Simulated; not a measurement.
**InSb wire along [111], 38 atoms a period, H-terminated: bands along the axis**

The cell holds 68 atoms: 19 In, 19 Sb and 30 H. Its edges and angles: a = 19.083 Å, b = 20.955 Å, c = 11.523 Å, α = 90.0°, β = 90.0°, γ = 90.0°. Vacuum lies along a and b. The structure's axis is c.

| Quantity | Value |
| --- | --- |
| method | DFT PBE, plane waves, PAW; relaxation of a wire's period; PAW set soft_1 (and 1 further level or step) |
| program | unnamed code |
| settings of one run | cutoff 420 eV, 1×1×7 k-mesh, Fermi-Dirac occupations, smearing width 0.05 eV, PAW set soft 1 |
| cost | 3 runs, 2.8 h in all on 4 threads of Arm Neoverse V2, shared host (the runs of this entry) |
| notes | Values taken over the cell’s volume include its vacuum. The program’s warnings: slots ram shed. Spin-orbit coupling is left out. Spin-orbit coupling is left out, which matters for the bands of heavy atoms. |
| cell length, PBE | 11.52 Å |
| gap, PBE | 1.48 eV |

Under PBE the cell's length is 11.52 Å, and a gap of 1.48 eV makes it a semiconductor. Plain hydrogen on a compound's surface is a simple closure: it may leave surface states, and facets that end in unlike atoms put a field across the wire, both of which shrink the gap.

[Hosts, paths, dates, database ids (printed as entryN), source tags and the programs' standing remarks are cut or masked in the printed files.]
